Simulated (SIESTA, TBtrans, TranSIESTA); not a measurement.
# 1 layer of Ag in Ta(110), on the host's in-plane sites: electron transport, first of a series, part 2 of 4

How does the conductance change along a series of junctions, the first being 1 layer of Ag in Ta(110), on the host's in-plane sites? The current runs along the third cell vector; the first and last atoms are layers of the leads.

SIESTA 5.4.2, TranSIESTA 5.4.2 and TBtrans 5.4.2; PBEsol, numerical atomic orbitals (DZP), PseudoDojo norm-conserving files converted to PSML; Green functions with half-infinite leads (the session's first sound run).

So far. Step 2 (Bulk run of the lead): SIESTA lists orbital radii in bohr. The longest on the lead's atoms, 6.74 bohr, is 3.56 Å, so two such orbitals overlap up to 7.13 Å; the nearest atoms of layers two apart are 11.85 Å apart. The projectors of the pseudopotentials let the Hamiltonian reach a little farther than the overlap. Step 3 (The junction at zero bias, 14 atoms, case layers 1): The open region is not held to a fixed charge; it ends 5.2e-4 electron over neutrality, which is small.

### Step 4. T(E) at 0 V, 14 atoms, case layers 1

This step: PBEsol, numerical atomic orbitals (DZP), PseudoDojo norm-conserving files converted to PSML; open system by non-equilibrium Green functions (TBtrans 5.4.2).

With the Hamiltonian fixed, the transmission follows on an energy grid along the real axis; no further self-consistency is needed.

TBT.fdf

```
TS.Voltage 0 eV
%block TBT.k
  16 0 0 0.0
  0 18 0 0.0
  0 0 1 0.0
%endblock TBT.k
%block TBT.Contour.line
  from -1.02 eV to 1.02 eV
  delta 0.04 eV
  method mid-rule
%endblock TBT.Contour.line
TBT.T.Bulk true
TBT.DOS.Gf true
TBT.T.Eig 0
TBT.Elecs.Eta 0.0001 eV
%include DEV.fdf
```

Command:

```sh
OMP_NUM_THREADS=1 mpirun -n 4 tbtrans TBT.fdf > s0.tbt0.out
```

What it wrote:

```text
[set-up: chosen lines alone; mixer, timer, moment and ruler lines and repeats of a warning are left out throughout]
                           *  WELCOME TO TBtrans  *
reinit: Reading from file TBT.fdf
reinit: System Label: DEV
tbt: Number of transport k-points = 146
tbt: Electronic temperature (reference)             =  300.0000 K
tbt: No applied bias
tbt:           >> Electrodes <<
tbt: >> Left
tbt:   Chemical shift                               =    0.000000 eV
tbt:   Electronic temperature                       =  300.000000 K
tbt:   Electrode self-energy imaginary Eta          =  0.1000E-03 eV
tbt: >> Right
tbt:   Chemical shift                               =    0.000000 eV
tbt:   Electronic temperature                       =  300.000000 K
tbt:   Electrode self-energy imaginary Eta          =  0.1000E-03 eV
ts:              >> TBtrans contour <<
 Left principal cell is perfect!
 Right principal cell is perfect!
Region (6): [A]-device
  [ 5 -- 10 ]
  [ 1 -- 4 ]
  [ 5 -- 8 ]
  [ 11 -- 14 ]
  [ 7 -- 10 ]
Region (3): [TRI] device region
tbt: [memory] sum of electrode and sparse: 10.298 MB
tbt: Estimated file size of DEV.TBT.nc: 7.651 MB
[...]
Currents (ensure entire Fermi function window):
Left -> Right, V [V] / I [A]:  0.00000     V /  0.00000     A
Left -> Right, V [V] / P [W]:  0.00000     V /  0.00000     W
```

Elapsed: 94 s, on 4 MPI ranks of Arm Neoverse V1, shared host; peak memory 0.2 GiB.

Numbers from this step:

```yaml
transmission_at_the_fermi_level: 0.5126
open_channels_of_the_lead: 1.807
conductance: 0.5114 G₀
conductance_per_area: 5.08e14 S/m²
thermopower: 4.872 μV/K
```

One spin. Table of transmission by energy, zero at the Fermi level:

```
energy (eV)  transmission
     -1.000         0.443
     -0.920         0.442
     -0.880         0.450
     -0.800         0.427
     -0.720         0.410
     -0.640         0.398
     -0.600         0.419
     -0.520         0.472
     -0.440         0.497
     -0.360         0.512
     -0.320         0.528
     -0.280         0.572
     -0.240         0.560
     -0.160         0.561
     -0.120         0.553
     -0.040         0.528
      0.000         0.513
      0.040         0.498
      0.120         0.456
      0.160         0.438
      0.240         0.413
      0.320         0.379
      0.360         0.367
      0.440         0.343
      0.520         0.328
      0.600         0.312
      0.640         0.309
      0.720         0.285
      0.800         0.251
      0.880         0.225
      0.920         0.219
      1.000         0.231
```

At the mean Fermi level; k in fractions of b1, b2. Transmission by k, the first 40 of 146 rows:

```
     k1         k2    weight         t
-0.4375   2.00e-17  0.006944     1.008
 -0.375  -3.50e-17  0.006944    0.7033
-0.3125   2.59e-19  0.006944   1.07e-9
  -0.25   2.07e-19  0.006944   1.70e-9
-0.1875  -1.75e-17  0.006944    0.3193
 -0.125   1.04e-19  0.006944    0.6379
-0.0625   5.19e-20  0.006944    0.4655
      0          0  0.003472    0.2811
    0.5  -4.15e-19  0.003472    0.6757
-0.4375    0.05556  0.006944    0.8452
 -0.375    0.05556  0.006944    0.8732
-0.3125    0.05556  0.006944    0.1226
  -0.25    0.05556  0.006944  6.21e-11
-0.1875    0.05556  0.006944   5.58e-4
 -0.125    0.05556  0.006944     0.596
-0.0625    0.05556  0.006944    0.6675
      0    0.05556  0.006944    0.4126
 0.0625    0.05556  0.006944    0.4544
  0.125    0.05556  0.006944    0.6214
 0.1875    0.05556  0.006944    0.6051
   0.25    0.05556  0.006944    0.1589
 0.3125    0.05556  0.006944   2.40e-8
  0.375    0.05556  0.006944   0.03543
 0.4375    0.05556  0.006944    0.9596
    0.5    0.05556  0.006944    0.8418
-0.4375     0.1111  0.006944    0.7237
 -0.375     0.1111  0.006944    0.9587
-0.3125     0.1111  0.006944    0.1282
  -0.25     0.1111  0.006944  1.80e-10
-0.1875     0.1111  0.006944   2.44e-8
 -0.125     0.1111  0.006944     0.843
-0.0625     0.1111  0.006944   0.03875
      0     0.1111  0.006944     0.907
 0.0625     0.1111  0.006944     0.638
  0.125     0.1111  0.006944    0.6356
 0.1875     0.1111  0.006944    0.6431
   0.25     0.1111  0.006944     0.521
 0.3125     0.1111  0.006944    0.1715
  0.375     0.1111  0.006944    0.1029
 0.4375     0.1111  0.006944     0.626
```

Mulliken DOS an atom, one spin over height of the atomic layer and energy from the Fermi level.

Ten even steps from '0' (0.08 states/eV) to '9' (1.14 states/eV), each cell a mean:
```
010100
790976
020200
010101
120212
220222
220223
330333
330333
330333
461645
551555
551556
651567
650567
561667
461655
450545
450555
551555
450544
450544
```
Columns: height of the atomic layer (Å) from 10.6 to 22.2; rows upwards: energy from the Fermi level (eV) from -1 to 1.

One spin. Table of open channels of the lead by energy, zero at the Fermi level:

```
energy (eV)  open channels of the lead
     -1.000                       1.38
     -0.960                       1.45
     -0.880                       1.45
     -0.840                       1.48
     -0.800                       1.49
     -0.720                       1.51
     -0.680                       1.53
     -0.640                       1.49
     -0.560                       1.40
     -0.520                       1.49
     -0.440                       1.63
     -0.400                       1.77
     -0.360                       1.81
     -0.280                       2.09
     -0.240                       2.05
     -0.200                       1.99
     -0.120                       1.93
     -0.080                       1.88
     -0.040                       1.85
      0.000                       1.81
      0.040                       1.77
      0.080                       1.70
      0.120                       1.64
      0.200                       1.45
      0.240                       1.41
      0.280                       1.34
      0.360                       1.28
      0.400                       1.25
      0.440                       1.19
      0.520                       1.09
      0.560                       1.11
      0.640                      0.912
      0.680                      0.836
      0.720                      0.749
      0.800                      0.645
      0.840                      0.632
      0.880                      0.591
      0.960                      0.585
      1.000                      0.597
```

One spin; device region. Table of density of states, device by energy, zero at the Fermi level; read off at these points:

energy (eV), density of states, device (states/eV) and a bar:
```
   -1.000       3.22 ########
   -0.920       2.93 #######
   -0.800       4.26 ###########
   -0.720       3.24 ########
   -0.600       3.25 ########
   -0.520       3.72 ##########
   -0.440       3.93 ##########
   -0.320       4.06 ###########
   -0.280       4.15 ###########
   -0.240       3.86 ##########
   -0.160       3.62 #########
   -0.040       3.27 ########
    0.000       3.28 ########
    0.040       4.29 ############
    0.160       2.48 ######
    0.240       2.26 #####
    0.320       2.33 #####
    0.440       1.87 ###
    0.520       1.76 ###
    0.600       1.50 ##
    0.720       0.95 
    0.760       1.73 ###
    0.800       0.83 
    0.880       9.77 ##############################
    0.920       0.85 
    1.000       1.14 #
```

The conductance is 0.511 G0. By hand: With G0 = 2e²/h = 77.48 µS, G = 0.511 × 77.48 µS = 39.6 µS, a resistance of 25.2 kΩ a cell. Mott's formula S = −(π²k²T/3e) d ln T/dE has the factor 7.33 µV/K × eV at 300 K; T(−0.05 eV) = 0.5281 and T(+0.05 eV) = 0.4948 give a slope of -0.652 per eV and S ≈ 4.78 µV/K, against 4.87 from the full integral. Per area that is a resistance of 0.00197 Ω µm², or 1.41 fΩ m² once the contact resistance of the lead's 1.805 channels (thermal mean) is taken off.

### Step 5. Self-consistent junction, 0 V, 14 atoms, case layers 2

This step: PBEsol, numerical atomic orbitals (DZP), PseudoDojo norm-conserving files converted to PSML; open system by non-equilibrium Green functions (TranSIESTA 5.4.2).

System of this step: 2 layers of Ag in Ta(110), on the host's in-plane sites. The cell holds 14 atoms: 12 Ta and 2 Ag. Cell: a = 3.320 Å, b = 2.875 Å, c = 32.756 Å, α = 90.0°, β = 90.0°, γ = 54.7°. Regions: left electrode layer, 4 atoms (4 Ta); scattering region, 6 atoms (4 Ta and 2 Ag); right electrode layer, 4 atoms (4 Ta). The structure's axis is c.

Changed here: layers 2.

DEV.fdf

```
SystemLabel DEV
NumberOfAtoms 14
NumberOfSpecies 2
%block ChemicalSpeciesLabel
  1 73 Ta
  2 47 Ag
%endblock ChemicalSpeciesLabel
LatticeConstant 1.0 Ang
%block LatticeVectors
  3.320000 0.000000 0.000000
  1.660000 2.347595 0.000000
  0.000000 0.000000 32.756280
%endblock LatticeVectors
AtomicCoordinatesFormat Ang
%block AtomicCoordinatesAndAtomicSpecies
  0.000000 0.000000 1.173797 1
  1.660000 0.000000 3.521392 1
  0.000000 0.000000 5.868986 1
  1.660000 0.000000 8.216581 1
  0.000000 0.000000 10.564175 1
  1.660000 0.000000 12.911770 1
  0.000000 0.000000 15.231853 2
  1.660000 0.000000 17.524426 2
  0.000000 0.000000 19.844510 1
  1.660000 0.000000 22.192104 1
  0.000000 0.000000 24.539699 1
  1.660000 0.000000 26.887293 1
  0.000000 0.000000 29.234888 1
  1.660000 0.000000 31.582482 1
%endblock AtomicCoordinatesAndAtomicSpecies
XC.Functional GGA
XC.Authors PBEsol
PAO.BasisSize DZP
PAO.EnergyShift 0.01 Ry
PAO.SplitNorm 0.15
Mesh.Cutoff 300 Ry
ElectronicTemperature 300 K
Spin non-polarized
MaxSCFIterations 200
SCF.MustConverge true
SCF.DM.Tolerance 0.002
SCF.H.Tolerance 0.03 eV
TS.SCF.DM.Tolerance 0.0001
TS.SCF.H.Tolerance 2.205e-04 Ry
SCF.Mixer.Method Pulay
SCF.Mixer.Weight 0.05
SCF.Mixer.History 10
WriteMullikenPop 1
%block kgrid.MonkhorstPack
  8 0 0 0.0
  0 10 0 0.0
  0 0 2 0.0
%endblock kgrid.MonkhorstPack
%block TS.Elecs
  Left
  Right
%endblock TS.Elecs
%block TS.Elec.Left
  HS ELEC.TSHS
  DM-init bulk
  chemical-potential Left
  semi-inf-direction -A3
  electrode-position 1
  bulk true
  Eta 0.0001 eV
  Out-of-core true
  tbt.Out-of-core false
%endblock TS.Elec.Left
%block TS.Elec.Right
  HS ELEC.TSHS
  DM-init bulk
  chemical-potential Right
  semi-inf-direction +A3
  electrode-position end -1
  bulk true
  Eta 0.0001 eV
  Out-of-core true
  tbt.Out-of-core false
%endblock TS.Elec.Right
%block TS.ChemPots
  Left
  Right
%endblock TS.ChemPots
%block TS.ChemPot.Left
  mu V/2
  contour.eq
    begin
      C-Left
      T-Left
    end
%endblock TS.ChemPot.Left
%block TS.Contour.C-Left
  part circle
  from -110.0 eV + V/2 to -10 kT + V/2
  points 40
  method g-legendre
%endblock TS.Contour.C-Left
%block TS.Contour.T-Left
  part tail
  from prev to inf
  points 10
  method g-fermi
%endblock TS.Contour.T-Left
%block TS.ChemPot.Right
  mu -V/2
  contour.eq
    begin
      C-Right
      T-Right
    end
%endblock TS.ChemPot.Right
%block TS.Contour.C-Right
  part circle
  from -110.0 eV - V/2 to -10 kT - V/2
  points 40
  method g-legendre
%endblock TS.Contour.C-Right
%block TS.Contour.T-Right
  part tail
  from prev to inf
  points 10
  method g-fermi
%endblock TS.Contour.T-Right
TS.Elecs.Neglect.Principal true
TS.Contours.Eq.Pole 2.5 eV
%block TS.Contours.nEq
  neq
%endblock TS.Contours.nEq
%block TS.Contour.nEq.neq
  part line
  from -|V|/2 - 5 kT to |V|/2 + 5 kT
  delta 0.02 eV
  method mid-rule
%endblock TS.Contour.nEq.neq
Diag.ParallelOverK true
SaveElectrostaticPotential true
DM.UseSaveDM true
SolutionMethod transiesta
TS.Voltage 0 eV
TS.SCF.dQ.Converge false
TS.Contours.nEq.Eta 0.005 eV
```

Command:

```sh
OMP_NUM_THREADS=1 mpirun -n 4 siesta DEV.fdf > s1.scf0.out
```

What it wrote:

```text
[...]
initatomlists: Number of atoms, orbitals, and projectors:     14   266   420
siesta: k-grid: Number of k-points = 93
ts: Voltage                                         =    0.0000 Volts
Attempting to read DM, EDM from TSDE file... Failed...
Attempting to read DM from file... Failed...
InitMesh: MESH = 30 x 30 x 360 = 324000
[...]
iscf     Eharris(eV)        E_KS(eV)     FreeEng(eV)     dDmax    Ef(eV) dHmax(eV)
[...]
ts-scf:   12   -34356.575662   -34356.536561   -34356.536561  0.000501 -4.583707  0.041958
[...]
ts-scf:   14   -34356.529759   -34356.524930   -34356.524930  0.000072 -4.583707  0.004068
ts-q:    88.866    50.871     1.132    50.871     1.132 -0.587E-04
ts-scf:   15   -34356.522301   -34356.523643   -34356.523643  0.000054 -4.583707  0.002856
[...]
SCF Convergence by DM+H criterion
max |DM_out - DM_in|         :     0.0000536604
max |H_out - H_in|      (eV) :     0.0028556939
     Q(TS) - Q(dev)          :    -0.0000587349
SCF cycle converged after 15 iterations
Total charge                  [Q]  :    193.99994
Excess charge                [dQ]  : -5.87349E-05
siesta:         Total =  -29669.167090
siesta:         Fermi =      -4.583707
Job completed
```

The job ended after 2.9 min (4 MPI ranks; peak memory 1 GiB).

The open region is not held to a fixed charge; it ends 5.9e-5 electron under neutrality, which is small.

### Step 6. T(E) at 0 V, 14 atoms, case layers 2

This step: PBEsol, numerical atomic orbitals (DZP), PseudoDojo norm-conserving files converted to PSML; open system by non-equilibrium Green functions (TBtrans 5.4.2).

TBT.fdf is that of step 4.

Command:

```sh
OMP_NUM_THREADS=1 mpirun -n 4 tbtrans TBT.fdf > s1.tbt0.out
```

What it wrote:

```text
[set-up: chosen lines alone; mixer, timer, moment and ruler lines and repeats of a warning are left out throughout]
                           *  WELCOME TO TBtrans  *
reinit: Reading from file TBT.fdf
reinit: System Label: DEV
tbt: Number of transport k-points = 146
tbt: Electronic temperature (reference)             =  300.0000 K
tbt: No applied bias
tbt:           >> Electrodes <<
tbt: >> Left
tbt:   Chemical shift                               =    0.000000 eV
tbt:   Electronic temperature                       =  300.000000 K
[...]
tbt:   Chemical shift                               =    0.000000 eV
tbt:   Electronic temperature                       =  300.000000 K
tbt:   Electrode self-energy imaginary Eta          =  0.1000E-03 eV
ts:              >> TBtrans contour <<
 Left principal cell is perfect!
 Right principal cell is perfect!
Region (6): [A]-device
  [ 5 -- 10 ]
  [ 1 -- 4 ]
  [ 5 -- 8 ]
  [ 11 -- 14 ]
  [ 7 -- 10 ]
Region (3): [TRI] device region
tbt: [memory] sum of electrode and sparse: 9.949 MB
tbt: Estimated file size of DEV.TBT.nc: 7.651 MB
[...]
Currents (ensure entire Fermi function window):
Left -> Right, V [V] / I [A]:  0.00000     V /  0.00000     A
Left -> Right, V [V] / P [W]:  0.00000     V /  0.00000     W
```

Elapsed: 94 s, on 4 MPI ranks; peak memory 0.2 GiB.

One spin. Table of transmission by energy, zero at the Fermi level:

energy (eV), transmission and a bar from the least value:
```
   -1.000      0.252 #######
   -0.920      0.275 #########
   -0.880      0.287 ##########
   -0.800      0.298 ##########
   -0.720      0.317 ###########
   -0.640      0.323 ############
   -0.600      0.328 ############
   -0.520      0.374 ###############
   -0.440      0.435 ###################
   -0.360      0.508 #######################
   -0.320      0.547 #########################
   -0.240      0.608 #############################
   -0.200      0.623 ##############################
   -0.160      0.606 #############################
   -0.120      0.591 ############################
   -0.040      0.575 ###########################
    0.000      0.546 #########################
    0.040      0.521 ########################
    0.120      0.469 #####################
    0.160      0.436 ###################
    0.240      0.386 ################
    0.320      0.356 ##############
    0.360      0.342 #############
    0.440      0.323 ############
    0.520      0.298 ##########
    0.600      0.244 #######
    0.640      0.220 #####
    0.720      0.186 ###
    0.800      0.172 ##
    0.880      0.135 
    0.920      0.132 
    1.000      0.136
```

The conductance is 0.545 G0, 6.6 % over that of the case layers 1. By hand: Mott's formula S = −(π²k²T/3e) d ln T/dE has the factor 7.33 µV/K × eV at 300 K; T(−0.05 eV) = 0.5788 and T(+0.05 eV) = 0.5137 give a slope of -1.19 per eV and S ≈ 8.75 µV/K, against 8.03 from the full integral. Per area that is a resistance of 0.00184 Ω µm², or 1.29 fΩ m² once the contact resistance of the lead's 1.805 channels (thermal mean) is taken off.

### Step 7. The junction at zero bias, 16 atoms, case layers 3

This step: PBEsol, numerical atomic orbitals (DZP), PseudoDojo norm-conserving files converted to PSML; open system by non-equilibrium Green functions (TranSIESTA 5.4.2).

System of this step: 3 layers of Ag in Ta(110), on the host's in-plane sites. The cell holds 16 atoms: 13 Ta and 3 Ag. Cell: a = 3.320 Å, b = 2.875 Å, c = 37.396 Å, α = 90.0°, β = 90.0°, γ = 54.7°. Regions: left electrode layer, 4 atoms (4 Ta); scattering region, 8 atoms (5 Ta and 3 Ag); right electrode layer, 4 atoms (4 Ta). The structure's axis is c.

Changed here: layers 3.

Edit DEV.fdf of step 5 so:

```diff
@@ -1,3 +1,3 @@
 SystemLabel DEV
-NumberOfAtoms 14
+NumberOfAtoms 16
 NumberOfSpecies 2
@@ -11,3 +11,3 @@
   1.660000 2.347595 0.000000
-  0.000000 0.000000 32.756280
+  0.000000 0.000000 37.396447
 %endblock LatticeVectors
@@ -23,8 +23,10 @@
   1.660000 0.000000 17.524426 2
-  0.000000 0.000000 19.844510 1
-  1.660000 0.000000 22.192104 1
-  0.000000 0.000000 24.539699 1
-  1.660000 0.000000 26.887293 1
-  0.000000 0.000000 29.234888 1
-  1.660000 0.000000 31.582482 1
+  0.000000 0.000000 19.816999 2
+  1.660000 0.000000 22.137083 1
+  0.000000 0.000000 24.484677 1
+  1.660000 0.000000 26.832272 1
+  0.000000 0.000000 29.179866 1
+  1.660000 0.000000 31.527461 1
+  0.000000 0.000000 33.875055 1
+  1.660000 0.000000 36.222650 1
 %endblock AtomicCoordinatesAndAtomicSpecies
```

Command:

```sh
OMP_NUM_THREADS=1 mpirun -n 4 siesta DEV.fdf > s2.scf0.out
```

What it wrote:

```text
[...]
initatomlists: Number of atoms, orbitals, and projectors:     16   304   470
siesta: k-grid: Number of k-points = 93
ts: Voltage                                         =    0.0000 Volts
Attempting to read DM, EDM from TSDE file... Failed...
Attempting to read DM from file... Failed...
InitMesh: MESH = 30 x 30 x 400 = 360000
[...]
iscf     Eharris(eV)        E_KS(eV)     FreeEng(eV)     dDmax    Ef(eV) dHmax(eV)
[...]
ts-scf:   27   -40340.623587   -40340.640642   -40340.640642  0.000402 -4.576759  0.050542
[...]
ts-scf:   29   -40340.646206   -40340.650498   -40340.650498  0.000113 -4.576759  0.004020
ts-q:   120.870    50.871     1.132    50.871     1.127  0.384E-03
ts-scf:   30   -40340.650654   -40340.650586   -40340.650586  0.000043 -4.576759  0.001533
[...]
SCF Convergence by DM+H criterion
max |DM_out - DM_in|         :     0.0000433321
max |H_out - H_in|      (eV) :     0.0015331290
     Q(TS) - Q(dev)          :     0.0003844975
SCF cycle converged after 30 iterations
Total charge                  [Q]  :    226.00038
Excess charge                [dQ]  :  3.84498E-04
siesta:         Total =  -35653.294032
siesta:         Fermi =      -4.576759
Job completed
```

Elapsed: 5.3 min, on 4 MPI ranks; peak memory 1.1 GiB.

The open region is not held to a fixed charge; it ends 3.8e-4 electron over neutrality, which is small.

(Continued in part 3 of 4.)

[Logs are printed without paths, hosts, clocks, repeated set-up lines and the standing remarks that a program may print on its own settings, such as how far it seeks lower states.]

[Hosts, paths, dates, database ids (printed as entryN), source tags and the programs' standing remarks are cut or masked in the printed files.]

[The hand estimate by Mott's formula is printed only where it lies within 25 % of the full integral.]
